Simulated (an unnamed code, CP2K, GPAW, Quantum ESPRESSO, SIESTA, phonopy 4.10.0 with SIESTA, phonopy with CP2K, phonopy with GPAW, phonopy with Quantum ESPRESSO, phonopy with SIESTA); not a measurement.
# HfO2 (P-6m2): frozen phonons in the unit cell, part 2 of 2

Aim: the zone-centre modes of HfO2 (P-6m2) from the forces on displaced atoms, in more than one program.

Quantum ESPRESSO 7.5; DFT LDA, scalar-relativistic, plane waves, JTH PAW pseudopotentials (first level; the others are named where they enter).

So far, highest optical zone-centre mode (no LO-TO term) (cm⁻¹): step 5 (force constants by phonopy, Quantum ESPRESSO LDA (own cell)) 716; step 8 (from forces to phonons, GPAW LDA (own cell)) 717; step 12 (force constants by phonopy, CP2K LDA DZVP-MOLOPT-SR-GTH) 716.

### 14. Atoms to rest in the given cell, SIESTA LDA DZP

The cell is kept, and the atoms are brought to rest at this level, so that the force constants belong to its own geometry. Strictly confined atomic orbitals (DZP) keep the basis small; forces then carry an error of the basis and a ripple from the real-space grid.

This step: DFT LDA, numerical atomic orbitals (DZP), PseudoDojo norm-conserving pseudopotentials converted to PSML (SIESTA 5.4.2).

File relax.py:

```python
import os
import numpy as np
from ase.io import read, write
from ase.units import Rydberg
from ase.calculators.siesta import Siesta
from ase.calculators.siesta.parameters import Species
from ase.constraints import FixSymmetry
from ase.optimize import BFGS

def calculator(label):
    return Siesta(label='siesta', directory=label, command='mpirun -n 2 siesta < PREFIX.fdf > PREFIX.out', xc='PW92', basis_set='DZP',
                  energy_shift=0.002 * Rydberg, mesh_cutoff=800 * Rydberg, spin='non-polarized', pseudo_path=os.path.abspath('pseudo'), symlink_pseudos=True,
                  species=[Species(symbol=e, basis_set='DZP', pseudopotential=e + '.psml') for e in ['Hf', 'O']],
                  fdf_arguments={'kgrid.MonkhorstPack': ['9 0 0 0.0', '0 9 0 0.0', '0 0 1 0.0'], 'SCF.DM.Tolerance': 1e-6, 'MaxSCFIterations': 200, 'SCF.MustConverge': True,
                                 'ElectronicTemperature': '0.01 eV', 'SCF.Mixer.Weight': 0.2, 'SCF.Mixer.History': 8, 'Diag.ParallelOverK': True,
                                 'Grid.CellSampling': ['0.5 0.5 0.0', '0.5 0.0 0.5', '0.0 0.5 0.5']})

atoms = read('POSCAR')
atoms.set_constraint(FixSymmetry(atoms, symprec=1e-3))
atoms.calc = calculator('relax')
opt = BFGS(atoms, trajectory='relax.traj')
if not opt.run(fmax=0.002, steps=80):
    raise RuntimeError('relaxation not converged')
print('cell', atoms.cell.cellpar().round(4), 'volume per atom', round(atoms.get_volume() / len(atoms), 4))
```

File POSCAR:

```
Hf O 
 1.0000000000000000
     3.0509342947592222    0.0000000000000000    0.0000000000000000
    -1.5254671223796110    2.6421866189724037    0.0000000000000000
     0.0000000000000000    0.0000000000000000   20.0000000000000000
 Hf  O  
   1   2
Direct
  0.3333333333333334  0.6666666666666666  0.5000000000000000
  0.6666666666666666  0.3333333333333334  0.5572309000000000
  0.6666666666666666  0.3333333333333334  0.4427691000000000
```

Command:

```bash
> python relax.py
```

Relaxation path:

```
step  energy less that of the first step (eV)  largest force (eV/Å)
   1                                   0.0000                0.3955
   2                                  -0.0035                0.2192
   3                                  -0.0050                0.0041
   4                                  -0.0050                0.0000
```

The atoms that moved most (Å):

| atom | dx | dy | dz | length |
| --- | --- | --- | --- | --- |
| O2 | 0.000 | 0.000 | 0.013 | 0.013 |
| O3 | 0.000 | 0.000 | -0.013 | 0.013 |

Final coordinates:

```
CELL_PARAMETERS angstrom
3.05093 0.00000 0.00000
-1.52547 2.64219 0.00000
0.00000 0.00000 20.00000
ATOMIC_POSITIONS crystal
Hf 0.33333 0.66667 0.50000
O 0.66667 0.33333 0.55787
O 0.66667 0.33333 0.44213
```

The free energy falls by 1.7 meV an atom, and the optimiser's largest gradient ends at 4.0e-5 eV/Å.

### 15. Forces on displaced atoms, SIESTA LDA DZP

File forces.py:

```python
import os
import numpy as np
from ase.io import read, write
from ase.units import Rydberg
from ase.calculators.siesta import Siesta
from ase.calculators.siesta.parameters import Species
from glob import glob

def calculator(label):
    return Siesta(label='siesta', directory=label, command='mpirun -n 2 siesta < PREFIX.fdf > PREFIX.out', xc='PW92', basis_set='DZP',
                  energy_shift=0.002 * Rydberg, mesh_cutoff=800 * Rydberg, spin='non-polarized', pseudo_path=os.path.abspath('pseudo'), symlink_pseudos=True,
                  species=[Species(symbol=e, basis_set='DZP', pseudopotential=e + '.psml') for e in ['Hf', 'O']],
                  fdf_arguments={'kgrid.MonkhorstPack': ['9 0 0 0.0', '0 9 0 0.0', '0 0 1 0.0'], 'SCF.DM.Tolerance': 1e-6, 'MaxSCFIterations': 200, 'SCF.MustConverge': True,
                                 'ElectronicTemperature': '0.01 eV', 'SCF.Mixer.Weight': 0.2, 'SCF.Mixer.History': 8, 'Diag.ParallelOverK': True,
                                 'Grid.CellSampling': ['0.5 0.5 0.0', '0.5 0.0 0.5', '0.0 0.5 0.5']})

forces = []
for name in sorted(glob('POSCAR-*')):
    atoms = read(name, format='vasp')
    atoms.calc = calculator(name.replace('POSCAR', 'disp'))
    forces.append(atoms.get_forces())
    print(name, 'energy', round(atoms.get_potential_energy(), 6), 'eV  largest force', round(float(abs(forces[-1]).max()), 5), 'eV/A', flush=True)
np.save('forces.npy', np.array(forces))
```

File POSCAR:

```
Hf O 
 1.0000000000000000
     3.0509342947592222    0.0000000000000000    0.0000000000000000
    -1.5254671223796110    2.6421866189724037    0.0000000000000000
     0.0000000000000000    0.0000000000000000   20.0000000000000000
 Hf  O  
   1   2
Direct
  0.3333333333333333  0.6666666666666666  0.5000000000000000
  0.6666666666666666  0.3333333333333333  0.5578712000000000
  0.6666666666666666  0.3333333333333333  0.4421288000000000
```

File displace.py:

```python
import phonopy
from phonopy.interface.calculator import read_crystal_structure, write_supercells_with_displacements

cell, info = read_crystal_structure('POSCAR', interface_mode='vasp')
ph = phonopy.Phonopy(cell, supercell_matrix=[1, 1, 1], primitive_matrix='P')
ph.generate_displacements(distance=0.02)
write_supercells_with_displacements('vasp', ph.supercell, ph.supercells_with_displacements)
ph.save('phonopy_disp.yaml')
print(len(ph.supercells_with_displacements), 'displaced supercells of', len(ph.supercell), 'atoms')
```

Command:

```bash
> python displace.py
> python forces.py
```

Numbers from this step:

| Quantity | Value |
| --- | --- |
| net force left over, by displaced cell | 1.60e-4, 6.70e-4, 3.70e-4 eV/Å |

The largest force components lie between 0.45 and 0.65 eV/Å.

### 16. From forces to phonons, SIESTA LDA DZP

File phonons.py:

```python
import numpy as np
import phonopy

ph = phonopy.load('phonopy_disp.yaml', produce_fc=False, is_nac=False)
f = np.load('forces.npy')
ph.forces = f - f.mean(axis=1, keepdims=True)
ph.produce_force_constants()
ph.symmetrize_force_constants()
ph.run_qpoints([[0, 0, 0]])
print('THz', np.round(ph.qpoints.frequencies[0], 3))
ph.set_irreps([0, 0, 0], degeneracy_tolerance=0.05)
ph.show_irreps()
```

Command:

```bash
> python phonons.py
```

Worked out from the results:

| Item | Value |
| --- | --- |
| lowest optical zone-centre mode | -182.7 cm⁻¹ |

No LO-TO term; unit eigenvectors of the mass-weighted matrix. Modes at Γ, with each element's share of the kinetic energy (negative means imaginary):

```csv
mode,frequency (cm⁻¹),Hf %,O %
1,-182.7,0,100
2,-182.7,0,100
3,0.0,85,15
4,0.0,85,15
5,0.0,85,15
6,404.8,15,85
7,404.8,15,85
8,573.6,15,85
9,715.9,0,100
```

The highest optical mode goes from 715.7 cm⁻¹ in the first level to 715.9 cm⁻¹ in the same cell.

### 17. Side by side: Quantum ESPRESSO LDA JTH PAW 50 (own cell) and SIESTA LDA DZP

Numbers from this step:

| Quantity | Value |
| --- | --- |
| root-mean-square difference | 13.94 cm⁻¹ |
| largest difference | 22.41 cm⁻¹ |

Mode numbers are those of the first run; the acoustic modes at Γ are left out. Frequencies side by side, by row:

```csv
q (reciprocal lattice),mode,Quantum ESPRESSO LDA JTH PAW 50 (own cell) (cm⁻¹),SIESTA LDA DZP (cm⁻¹)
0 0 0,1,-160.3,-182.7
0 0 0,2,-160.3,-182.7
0 0 0,6,400.7,404.8
0 0 0,7,400.7,404.8
0 0 0,8,562.2,573.6
0 0 0,9,715.7,715.9
```

The largest difference on the solved modes is 22.4 cm⁻¹, 3.1 % of the first level's highest frequency, between 160i and 183i cm⁻¹ as paired by rank.

### 18. The ladder

Results are set side by side.

Optical modes at the zone centre, no LO-TO term. Levels:

```
                                     level  volume (Å³/atom)  highest (cm⁻¹)  median (cm⁻¹)  lowest optical (cm⁻¹)  imaginary modes
Quantum ESPRESSO LDA JTH PAW 50 (own cell)             53.74           715.7          400.7                 -160.3                2
                   GPAW LDA 650 (own cell)             54.03           717.2          398.3                 -163.2                2
          CP2K LDA DZVP-MOLOPT-SR-GTH 1200             53.74           715.9            389                   -206                2
                            SIESTA LDA DZP             53.74           715.9          404.8                 -182.7                2
```

The highest mode spans 715.7 to 717.2 cm⁻¹ over the rows.

### 19. Outcome

```yaml
space_group_after_relaxation: P-6m2
highest_and_lowest_optical_mode_quantum_espresso_lda_jth_paw_50_own_cell: 716 and -160 cm⁻¹
highest_and_lowest_optical_mode_gpaw_lda_650_own_cell: 717 and -163 cm⁻¹
highest_and_lowest_optical_mode_cp2k_lda_dzvp_molopt_sr_gth_1200: 716 and -206 cm⁻¹
highest_and_lowest_optical_mode_siesta_lda_dzp: 716 and -183 cm⁻¹
highest_optical_zone_centre_mode_no_lo_to_term_first_level: 715.7 cm⁻¹
```

What this shows: With Quantum ESPRESSO LDA the optical modes of HfO2 at the zone centre run from 160i to 716 cm⁻¹, so the structure is a saddle point at this level. In the first level's cell, SIESTA LDA DZP misses Quantum ESPRESSO LDA JTH PAW 50 by 1.9 %, and CP2K LDA DZVP-MOLOPT-SR-GTH 1200, the farthest, misses it by 3.8 % of its highest frequency (root mean square). Each in its own relaxed cell, GPAW LDA 650 misses Quantum ESPRESSO LDA JTH PAW 50 by 0.33 % of its highest frequency (root mean square). Of the further levels GPAW LDA 650 (own cell) and SIESTA LDA DZP stand closest, 1.8 % apart by the same measure. Imaginary modes count as negative numbers here; near zero a small change of the force constants moves a frequency far, so these shares overstate differences in soft modes and another measure could rank the levels otherwise. Where modes are paired by rank, a crossing of modes can hide larger changes than these shares show. Every level has imaginary modes at the zone centre, so this structure is a saddle point. These are harmonic frequencies at zero temperature: anharmonic shifts and linewidths and thermal expansion are left out. Spin-orbit coupling is left out, which can matter for the heavy elements here. The sheet is repeated along c with vacuum between and no cut of the Coulomb interaction. The unnamed code's run uses PAW files made for PBE under another functional. The sheet was typed on a prototype.

[Host names and launcher messages were left out of these logs when they were recorded.]

[Logs are printed without paths, hosts, clocks, repeated set-up lines and the standing remarks that a program may print on its own settings, such as how far it seeks lower states.]

[Hosts, paths, dates, database ids (printed as entryN), source tags and the programs' standing remarks are cut or masked in the printed files.]
